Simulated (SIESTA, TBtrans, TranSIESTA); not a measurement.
# Transport through 1,10-decanedithiolate between two Ag chains

Wanted: T(E) and the current-voltage curve of 1,10-decanedithiolate between two Ag chains. The current runs along the third cell vector; the first and last atoms are layers of the leads.

Calculated with SIESTA 5.4.2, TranSIESTA 5.4.2 and TBtrans 5.4.2; LDA, numerical atomic orbitals (DZP), PseudoDojo norm-conserving files converted to PSML; Green functions with half-infinite leads, in the first sound run; inputs show where later runs differ.

**1. Set-up**

The cell holds 42 atoms: 10 Ag, 2 S, 20 H and 10 C. Its edges and angles: a = 11.173 Å, b = 9.779 Å, c = 41.613 Å, α = 90.0°, β = 90.0°, γ = 90.0°. Regions: left electrode layer, 3 atoms (3 Ag); scattering region, 36 atoms (4 Ag, 2 S, 20 H and 10 C); right electrode layer, 3 atoms (3 Ag). Vacuum lies along a and b. The structure's axis is c.

As a file:

```xyz
42
Lattice="11.1734 0.0000 0.0000 0.0000 9.7790 0.0000 0.0000 0.0000 41.6128" Properties=species:S:1:pos:R:3
Ag    5.5867    4.8895    1.3300
Ag    5.5867    4.8895    3.9900
Ag    5.5867    4.8895    6.6500
Ag    5.5867    4.8895    9.3100
Ag    5.5867    4.8895   11.9700
S     4.9292    4.0274   14.1559
H     3.5600    5.4975   15.4656
C     4.0374    4.5309   15.6554
H     3.2500    3.7960   15.8511
H     5.7812    5.3564   16.6369
C     4.9909    4.6243   16.8446
H     5.4737    3.6533   17.0036
H     3.6975    5.9742   17.9146
C     4.2398    5.0412   18.1129
H     3.4856    4.2851   18.3632
H     6.4360    3.5567   19.0306
H     5.9216    6.0148   19.0628
C     5.1562    5.2726   19.3193
C     5.8246    3.9927   19.8284
H     5.0593    3.2500   20.0838
H     4.5459    5.7095   20.1176
H     7.4928    4.9816   20.7870
C     6.7395    4.2242   21.0357
H     7.2832    3.2919   21.2337
H     5.5004    5.6080   22.1514
C     5.9868    4.6381   22.3022
H     5.1978    3.9074   22.5167
H     7.7248    5.4641   23.2852
C     6.9331    4.7364   23.5013
H     7.4201    3.7674   23.6658
H     5.6983    6.1233   24.5979
C     6.1842    5.1545   24.7696
H     5.3929    4.4232   24.9775
H     7.9227    5.9856   25.7637
C     7.1361    5.2497   25.9587
H     7.6148    4.2837   26.1487
S     6.2422    5.7529   27.4569
Ag    5.5867    4.8895   29.6428
Ag    5.5867    4.8895   32.3028
Ag    5.5867    4.8895   34.9628
Ag    5.5867    4.8895   37.6228
Ag    5.5867    4.8895   40.2828
```

**2. The electrode**

The half-infinite leads enter through self-energies, which come from the Hamiltonian of one bulk principal layer. This run also gives the lead's Fermi level, to which the junction is matched.

ELEC.fdf

```
SystemLabel ELEC
NumberOfAtoms 3
NumberOfSpecies 4
%block ChemicalSpeciesLabel
  1 47 Ag
  2 16 S
  3 1 H
  4 6 C
%endblock ChemicalSpeciesLabel
LatticeConstant 1.0 Ang
%block LatticeVectors
  11.173429 0.000000 0.000000
  0.000000 9.778959 0.000000
  0.000000 0.000000 7.980000
%endblock LatticeVectors
AtomicCoordinatesFormat Ang
%block AtomicCoordinatesAndAtomicSpecies
  5.586715 4.889479 1.330000 1
  5.586715 4.889479 3.990000 1
  5.586715 4.889479 6.650000 1
%endblock AtomicCoordinatesAndAtomicSpecies
XC.Functional LDA
XC.Authors PW92
PAO.BasisSize DZP
PAO.EnergyShift 0.01 Ry
PAO.SplitNorm 0.15
Mesh.Cutoff 300 Ry
ElectronicTemperature 300 K
Spin non-polarized
MaxSCFIterations 200
SCF.MustConverge true
SCF.DM.Tolerance 0.0001
SCF.H.Tolerance 0.001 eV
SCF.Mixer.Method Pulay
SCF.Mixer.Weight 0.1
SCF.Mixer.History 10
WriteMullikenPop 1
%block kgrid.MonkhorstPack
  1 0 0 0.0
  0 1 0 0.0
  0 0 38 0.0
%endblock kgrid.MonkhorstPack
Diag.ParallelOverK true
TS.HS.Save true
```

Started as:

```bash
OMP_NUM_THREADS=1 mpirun -n 2 siesta ELEC.fdf > main.lead.out
```

The program printed:

```text
[set-up: chosen lines alone; mixer, timer, moment and ruler lines and repeats of a warning are left out throughout]
                           *  WELCOME TO SIESTA  *
reinit: Reading from file ELEC.fdf
reinit: System Label: ELEC
Semicore shell(s) with  8 electrons included in the valence for Ag
%block PAO.Basis                 # Define Basis set
# WARNING: This information might be incomplete!
Ag                    5                    # Species label, number of l-shells
 n=4   0   1                         # n, l, Nzeta
   2.481
   1.000
 n=5   0   2                         # n, l, Nzeta
   6.776      4.972
   1.000      1.000
 n=4   1   1                         # n, l, Nzeta
   2.799
   1.000
 n=5   1   1                         # n, l, Nzeta
   6.776
   1.000
 n=4   2   2                         # n, l, Nzeta
   4.378      2.867
   1.000      1.000
S                     2                    # Species label, number of l-shells
 n=3   0   2                         # n, l, Nzeta
   4.458      3.094
   1.000      1.000
 n=3   1   2 P   1                   # n, l, Nzeta, Polarization, NzetaPol
   5.501      3.858
   1.000      1.000
H                     1                    # Species label, number of l-shells
 n=1   0   2 P   1                   # n, l, Nzeta, Polarization, NzetaPol
   5.296      3.586
   1.000      1.000
C                     2                    # Species label, number of l-shells
 n=2   0   2                         # n, l, Nzeta
   4.511      3.076
   1.000      1.000
 n=2   1   2 P   1                   # n, l, Nzeta, Polarization, NzetaPol
   5.414      3.684
   1.000      1.000
%endblock PAO.Basis
siesta: System type = chain
initatomlists: Number of atoms, orbitals, and projectors:      3    57    54
redata: Spin configuration                          = none
redata: Mesh Cutoff                                 =   300.0000 Ry
redata: Max. number of SCF Iter                     =      200
Total number of electrons:    57.000000
siesta: k-grid: Number of k-points = 20
Attempting to read DM from file... Failed...
InitMesh: MESH = 120 x 108 x 90 = 1166400
InitMesh: Mesh cutoff (required, used) =   300.000   318.780 Ry
[...]
iscf     Eharris(eV)        E_KS(eV)     FreeEng(eV)     dDmax    Ef(eV) dHmax(eV)
   scf:    1   -12594.288667   -12624.100026   -12624.119126  1.592412 -2.380750 16.989511
   scf:    2   -12644.059431   -12635.387808   -12635.404342  0.773160 -3.540621  9.290253
   scf:    3   -12641.643637   -12639.085132   -12639.087853  0.368483 -4.175304  3.341175
   scf:    4   -12639.766885   -12639.555486   -12639.558084  0.161615 -4.494621  0.173415
   scf:    5   -12639.556686   -12639.556197   -12639.558793  0.005781 -4.535441  0.046638
   scf:    6   -12639.556004   -12639.556128   -12639.558725  0.004809 -4.561965  0.058160
   scf:    7   -12639.556339   -12639.556259   -12639.558856  0.002597 -4.570054  0.009778
mix: Pulay -- inversion failed, > SVD [rank/size] 4 / 6
   scf:    8   -12639.556266   -12639.556264   -12639.558860  0.000403 -4.570678  0.001890
   scf:    9   -12639.556264   -12639.556264   -12639.558860  0.000022 -4.570747  0.001475
   scf:   10   -12639.556264   -12639.556264   -12639.558860  0.000016 -4.570802  0.001176
   scf:   11   -12639.556264   -12639.556264   -12639.558860  0.000013 -4.570848  0.000927
SCF Convergence by DM+H criterion
max |DM_out - DM_in|         :     0.0000132157
max |H_out - H_in|      (eV) :     0.0009274383
SCF cycle converged after 11 iterations
[...]
siesta: E_KS(eV) =           -12639.5563
[...]
Max    0.000001    constrained
[...]
siesta: Final energy (eV):
siesta:  Band Struct. =   -1826.997726
siesta:       Kinetic =    4351.484567
siesta:       Hartree =   10272.656014
siesta:         Edftu =       0.000000
siesta:       Eso     =       0.000000
siesta:    Ext. field =       0.000000
siesta:         Exch. =   -1733.454263
siesta:         Corr. =    -144.543057
siesta:     Bulk bias =       0.000000
siesta:   Exch.-corr. =   -1877.997320
siesta:  Ion-electron =  -25145.156038
siesta:       Ion-ion =    -240.543487
siesta:       Ekinion =       0.000000
siesta: D3 dispersion =       0.000000
siesta:         Total =  -12639.556264
siesta:         Fermi =      -4.570848
[...]
WARNING: BASIS_ENTHALPY and BASIS_HARRIS_ENTHALPY files are deprecated. They will be removed in future releases.
[...]
Mulliken Atomic Populations:
Atom #   charge [q] valence [e]  Species
     1    -0.000000   19.000000  Ag
     2     0.000000   19.000000  Ag
     3     0.000000   19.000000  Ag
--------------------
 Total     0.000000
[...]
Job completed
Job completed
```

Elapsed: 6.9 s, on 2 MPI ranks of Arm Neoverse V1, shared host; peak memory 0.47 GiB.

Numbers from this step:

* free energy: -12639.5589 eV
* Fermi energy: -4.571 eV
* orbitals: 57
* largest coupling past the next principal layer: 0 eV

SIESTA lists orbital radii in bohr. The longest on the lead's atoms, 6.78 bohr, is 3.59 Å, so two such orbitals overlap up to 7.17 Å; the nearest atoms of layers two apart are 10.64 Å apart. The projectors of the pseudopotentials let the Hamiltonian reach a little farther than the overlap.

A principal layer may touch only the next one. The stored Hamiltonian has no element past the next layer.

[end of part 1 of 5]

[Logs are printed without paths, hosts, clocks, repeated set-up lines and the standing remarks that a program may print on its own settings, such as how far it seeks lower states.]

[Hosts, paths, dates, database ids (printed as entryN), source tags and the programs' standing remarks are cut or masked in the printed files.]

[The hand estimate by Mott's formula is printed only where it lies within 25 % of the full integral.]
